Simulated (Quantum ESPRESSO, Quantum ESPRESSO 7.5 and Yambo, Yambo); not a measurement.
# BaBrF (1T monolayer (Janus)): G0W0 on several meshes in Yambo

Wanted: mesh dependence of G0W0 for BaBrF (1T monolayer (Janus)).

Main program and level: Quantum ESPRESSO 7.5 and Yambo 5.3.0; PBE and many-body steps on it, plane waves.

Report form: the programs' logs are mostly left out.

**1. The structure**

The cell holds 3 atoms: 1 Ba, 1 F and 1 Br. Cell: a = 4.446 Å, b = 4.446 Å, c = 16.000 Å, α = 90.0°, β = 90.0°, γ = 120.0°. Vacuum lies along c.

The structure was relaxed with PBE. The runs that relaxed it are not among those shown. Spin-orbit coupling is left out unless a step names it.

**2. Empty states on the mesh, 6×6×1 mesh, 381 bands**

This step: Quantum ESPRESSO 7.5; DFT, PBE, plane waves, norm-conserving pseudopotentials.

The sums over transitions need many empty states on a uniform mesh; this step solves for them.

pw.in reads:

```
&control
  calculation = 'nscf'
  prefix = 'x'
  outdir = 'o'
  pseudo_dir = 'pseudo'
/
&system
  ibrav = 0
  nat = 3
  ntyp = 3
  ecutwfc = 76.0
  nbnd = 381
  force_symmorphic = .true.
/
&electrons
  conv_thr = 1e-9
  electron_maxstep = 80
  diago_full_acc = .true.
  diago_thr_init = 5e-6
/
ATOMIC_SPECIES
  Ba 137.33 Ba.upf
  F 18.998 F.upf
  Br 79.904 Br.upf
CELL_PARAMETERS angstrom
  4.4459468596 0.0000000001 0.0000000000
  -2.2229734299 3.8503029243 0.0000000000
  0.0000000000 0.0000000000 16.0000000000
ATOMIC_POSITIONS crystal
  Ba 0.0000000000 0.0000000000 0.5225558664
  F 0.3333333333 0.6666666667 0.5728697011
  Br 0.6666666667 0.3333333333 0.4045744325
K_POINTS automatic
  6 6 1 0 0 0
```

Run with:

```sh
$ OMP_NUM_THREADS=1 mpirun -n 4 pw.x -nk 4 -in pw.in > pw.out
```

Elapsed: 4.2 min, on 4 MPI ranks of Arm Neoverse V1, shared host; peak memory 2.9 GiB; 17 min of CPU time.

This step gave:

```yaml
gap: 4.288 eV
k_of_the_valence_top: 0, 0, 0
k_of_the_conduction_bottom: 0, 0, 0
least_direct_gap: 4.288 eV
k_points_computed: 7
lowest_point_of_the_top_converged_band_above_the_valence_top: 71.9131 eV
```

On this mesh the gap is 4.288 eV.

The density comes from a self-consistent run that is not shown.

**3. Conversion and set-up**

This step: Yambo 5.3.0; conversion and set-up on PBE, plane waves, norm-conserving pseudopotentials.

The states are converted to the many-body program's format and the q mesh is built.

Run with:

```sh
$ (cd o/x.save; p2y > p2y.log; mv SAVE ../..); yambo > setup.log
```

**4. 6×6×1**

G0W0 replaces the xc potential by the self-energy, built once from these orbitals. Only a window of levels is corrected, while the sums run over the empty bands that the input names.

This step: G0W0 on PBE, plane waves, norm-conserving pseudopotentials.

gw2.in reads:

```
HF_and_locXC
gw0
dyson
ppa
em1d
rim_cut
rim_w
RandQpts= 3000000
RandGvec= 100 RL
CUTGeo= "slab z"
RandGvecW= 9 RL
EXXRLvcs= 76 Ry
VXCRLvcs= 304 Ry
Chimod= "HARTREE"
% BndsRnXp
 1 | 186 |
%
NGsBlkXp= 8 Ry
% LongDrXp
 1 | 1 | 0 |
%
% GbndRnge
 1 | 186 |
%
DysSolver= "n"
ExtendOut
PPAPntXp= 27.21138 eV
% QPkrange
 1 | 1 | 16 | 19 |
%
```

Run with:

```sh
$ OMP_NUM_THREADS=1 mpirun -n 4 yambo -F gw2.in -J gw2 -C gw2 > gw2.log
```

Numbers from this step:

* G0W0 gap on the points computed: 8.033 eV
* starting gap on the mesh: 4.288 eV
* k of the valence top: 0, 0, 0
* k of the conduction bottom: 0, 0, 0
* least direct G0W0 gap on the computed points: 8.033 eV
* Z at the valence top: 0.8388
* Z at the conduction bottom: 0.9155

The gap on the mesh goes from 4.29 eV to 8.03 eV, a correction of +3.74 eV.

**5. Empty states on the mesh, 3×3×1 mesh, 186 bands**

This step: Quantum ESPRESSO 7.5; DFT, PBE, plane waves, norm-conserving pseudopotentials.

Edit pw.in of step 2 so:

```diff
@@ -11,3 +11,3 @@
   ecutwfc = 76.0
-  nbnd = 381
+  nbnd = 186
   force_symmorphic = .true.
@@ -33,2 +33,2 @@
 K_POINTS automatic
-  6 6 1 0 0 0
+  3 3 1 0 0 0
```

Run with:

```sh
$ OMP_NUM_THREADS=1 mpirun -n 4 pw.x -nk 4 -in pw.in > pw.out
```

The job ended after 49 s (4 MPI ranks; peak memory 1.4 GiB).

Numbers from this step:

- gap: 4.288 eV
- k of the valence top: 0, 0, 0
- k of the conduction bottom: 0, 0, 0
- least direct gap: 4.288 eV
- k points computed: 3
- lowest point of the top converged band, above the valence top: 44.43 eV

On this mesh the gap is 4.288 eV.

**6. Conversion and set-up**

This step: Yambo 5.3.0; conversion and set-up on PBE, plane waves, norm-conserving pseudopotentials.

Run with:

```sh
$ (cd o/x.save; p2y > p2y.log; mv SAVE ../..); yambo > setup.log
```

**7. 3×3×1**

This step: G0W0 on PBE, plane waves, norm-conserving pseudopotentials.

gw10.in is the same as gw2.in of step 4.

Run with:

```sh
$ OMP_NUM_THREADS=1 mpirun -n 4 yambo -F gw10.in -J gw10 -C gw10 > gw10.log
```

This step gave:

* G0W0 gap on the points computed: 8.035 eV
* starting gap on the mesh: 4.288 eV
* k of the valence top: 0, 0, 0
* k of the conduction bottom: 0, 0, 0
* least direct G0W0 gap on the computed points: 8.035 eV
* Z at the valence top: 0.8371
* Z at the conduction bottom: 0.9114

Against G0W0 in Yambo (6×6×1 mesh, 186 bands, screening to 108.8 eV, Godby-Needs plasmon pole), the gap moves by +0.003 eV.

**8. The runs together**

```
  run   mesh  bands  screening cutoff (eV)  DFT gap (eV)  gap on the mesh (eV)  direct (eV)
6×6×1  6×6×1    186                  108.8         4.288                 8.033        8.033
3×3×1  3×3×1    186                  108.8         4.288                 8.035        8.035
```

**9. What came out**

| Property | Result |
| --- | --- |
| 6×6×1 | 8.033 eV |
| 3×3×1 | 8.035 eV |
| known limits | not at the basis limit; no spin-orbit coupling |

What this shows: 3×3×1: +0.003 eV against 6×6×1. Bands and cutoff are finite, so the gap is not at the basis limit. The miss can reach some tenths of an eV and take either sign; the mesh is an error of its own. In the G0W0 runs levels were corrected at 1 k point alone, so a gap called «on the mesh» is the least over those, and an edge elsewhere would be missed. The many-body steps are scalar-relativistic: spin-orbit coupling is not in them.

[Paths, hosts, dates, memory and timing lines, banners, echoed tables and standing remarks are left out of the program output.]

[Logs are printed without paths, hosts, clocks, repeated set-up lines and the standing remarks that a program may print on its own settings, such as how far it seeks lower states.]

[Runs of the session that timed out or met a known fault of the program may be left out.]

[Hosts, paths, dates, database ids (printed as entryN), source tags and the programs' standing remarks are cut or masked in the printed files.]
